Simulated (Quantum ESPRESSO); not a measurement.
# Slabs with a dipole: sawtooth correction against open boundaries, 12 covered surfaces

A covered slab has two vacuum levels. Do the two ways of removing the images' field give the same step, and what does each cost?

**Method.** Quantum ESPRESSO 7.5 (pw.x, pp.x): slabs at the tabulated lattice constant, outer layers relaxed under PBE by the unnamed code (PAW) or by pw.x, 16 to 19 Å of vacuum, cold smearing of 0.02 Ry, SCF threshold 1e-7 Ry, k-spacings of 0.17 to 0.35 Å⁻¹ (2π included); slabs of magnetic metals were started with moments, and † marks those that keep one. The work function is the vacuum level of the electrostatic potential less the Fermi level. PBE, GBRV. One run uses tefield and dipfield with eamp = 0, which switches symmetry off; the other uses ESM with bc1, which keeps it. Some slabs were also run with no correction.

What came out:

| surface | dipole (e Å) | step, sawtooth (eV) | step, ESM (eV) | CPU time, sawtooth over ESM | vacuum slope uncorrected (eV/Å) |
| --- | --- | --- | --- | --- | --- |
| Sr(100), 5 layers + Cl on top | −0.5217 | +5.11 | +5.13 | 0.6 | 0.372 |
| Ba(110), 5 layers + F on top | −0.4278 | +4.35 | +4.35 | 0.6 | 0.302 |
| K(110), 5 layers + H on top | −0.4523 | +4.23 | +4.24 | 0.7 | 0.313 |
| Ca(111), 5 layers + H on top | −0.3026 | +4.06 | +4.08 | 1.8 | 0.283 |
| Ca(111), 5 layers + S on hcp | −0.2999 | +4.03 | +4.01 | 1.3 | - |
| Cd(0001), 4 layers + N on hcp | −0.1671 | +3.93 | +3.93 | 3.0 | 0.258 |
| Ca(100), 5 layers + P on bridge | −0.2948 | +3.43 | +3.41 | 0.7 | - |
| Ba(100), 5 layers + H on top | −0.4654 | +3.34 | +3.35 | 0.9 | 0.245 |
| Na(110), 5 layers + P on longbridge | −0.2291 | +3.28 | +3.30 | 0.7 | - |
| Ba(100), 5 layers + Au on top | −0.4131 | +2.97 | +2.99 | 0.9 | - |
| Li(110), 5 layers + Cl on hollow | −0.1372 | +2.88 | +2.89 | 1.2 | - |
| Pb(111), 5 layers + O on fcc | −0.1499 | +2.56 | +2.56 | 1.7 | 0.169 |

What this shows: The steps agree within 0.011 eV on average and 0.02 eV at worst (Na(110), 5 layers + P on longbridge). By hand, the step is −180.95 p/A: for Sr(100), 5 layers + Cl on top, −180.95 × −0.5217 / 18.483 = +5.11 eV. The sawtooth run takes 0.9 times ESM's CPU time in the median (range 0.6 to 3.0). It solves more k-points, but its median iteration count is 28 against ESM's 41. Without a correction the step is spread over the vacuum as a slope, 1.8 to 2.5 times the step divided by the cell's height, since the metal itself carries none of it.

What the numbers leave out: Full 1×1 overlayers on one site are model structures. The bare face is held at bulk places. CPU times come from shared hosts of several kinds and are rough.

Wall times in the study that this comes from, which may hold more runs than are used here (PBE), on shared hosts:

| program | run | formula | atoms | k-mesh | cutoff | hardware | runs | wall time |
| --- | --- | --- | --- | --- | --- | --- | --- | --- |
| Quantum ESPRESSO's pw.x | SCF | Sr5Cl | 6 | 6×6×1 | 40 Ry | 4 MPI ranks of Intel Xeon 6975P-C (Granite Rapids) | 2 | 2.1 to 3.4 min each |
| Quantum ESPRESSO's pp.x | post-processing | Sr5Cl | 6 | – | – | 4 MPI ranks of Intel Xeon 6975P-C (Granite Rapids) | 1 | 1.9 s |
| Quantum ESPRESSO's pp.x | post-processing (altered settings) | Sr5Cl | 6 | – | – | 4 MPI ranks of Intel Xeon 6975P-C (Granite Rapids) | 1 | 2 s |
| Quantum ESPRESSO's pw.x | SCF | various | 6 | 6×6×1 to 12×12×1 | 40 Ry | 4 MPI ranks of Arm Neoverse V2 | 10 | 78 s to 6.4 min each |
| Quantum ESPRESSO's pp.x | post-processing | various | 6 | – | – | 4 MPI ranks of Arm Neoverse V2 | 5 | 0.98 to 1.1 s each |
| Quantum ESPRESSO's pp.x | post-processing (altered settings) | Ba5F; K5H; Pb5O | 6 | – | – | 4 MPI ranks of Arm Neoverse V2 | 3 | 0.95 to 1.1 s each |
| Quantum ESPRESSO's pw.x | SCF | Ca5H | 6 | 6×6×1 | 40 Ry | 2 MPI ranks of Arm Neoverse V1 | 2 | 2.2 to 3.9 min each |
| Quantum ESPRESSO's pp.x | post-processing | Ca5H | 6 | – | – | 2 MPI ranks of Arm Neoverse V1 | 1 | 1.2 s |
| Quantum ESPRESSO's pp.x | post-processing (altered settings) | Ca5H | 6 | – | – | 2 MPI ranks of Arm Neoverse V1 | 1 | 1.1 s |
| Quantum ESPRESSO's pw.x | SCF | Ca5S | 6 | 6×6×1 | 40 Ry | 4 MPI ranks of Intel Xeon Platinum 8375C at 2.90GHz (Ice Lake) | 2 | 3 to 3.9 min each |
| Quantum ESPRESSO's pp.x | post-processing | Ca5S | 6 | – | – | 4 MPI ranks of Intel Xeon Platinum 8375C at 2.90GHz (Ice Lake) | 1 | 2.3 s |
| Quantum ESPRESSO's pw.x | SCF | Cd4N; Ba5H | 5 to 6 | 6×6×1 to 12×12×1 | 40 Ry | 4 MPI ranks of Arm Neoverse V1 | 4 | 2 to 6.1 min each |
| Quantum ESPRESSO's pp.x | post-processing | Cd4N; Ba5H | 5 to 6 | – | – | 4 MPI ranks of Arm Neoverse V1 | 2 | 0.93 to 1.5 s each |
| Quantum ESPRESSO's pp.x | post-processing (altered settings) | Cd4N; Ba5H | 5 to 6 | – | – | 4 MPI ranks of Arm Neoverse V1 | 2 | 0.9 to 1.5 s each |
| Quantum ESPRESSO's pw.x | SCF | Ba5Au | 6 | 6×6×1 | 40 Ry | 4 MPI ranks of Intel Xeon Platinum 8259CL at 2.50GHz (Skylake/Cascade Lake) | 2 | 5.9 to 6.3 min each |
| Quantum ESPRESSO's pp.x | post-processing | Ba5Au | 6 | – | – | 4 MPI ranks of Intel Xeon Platinum 8259CL at 2.50GHz (Skylake/Cascade Lake) | 1 | 2.9 s |
| Quantum ESPRESSO's pw.x | SCF | Li5Cl | 6 | 8×8×1 | 40 Ry | 2 MPI ranks of Intel Xeon 6975P-C (Granite Rapids) | 2 | 2.6 to 3 min each |
| Quantum ESPRESSO's pp.x | post-processing | Li5Cl | 6 | – | – | 2 MPI ranks of Intel Xeon 6975P-C (Granite Rapids) | 1 | 1.7 s |

Each time is that of one step. Some steps read the files of earlier runs, which need not all be listed here.
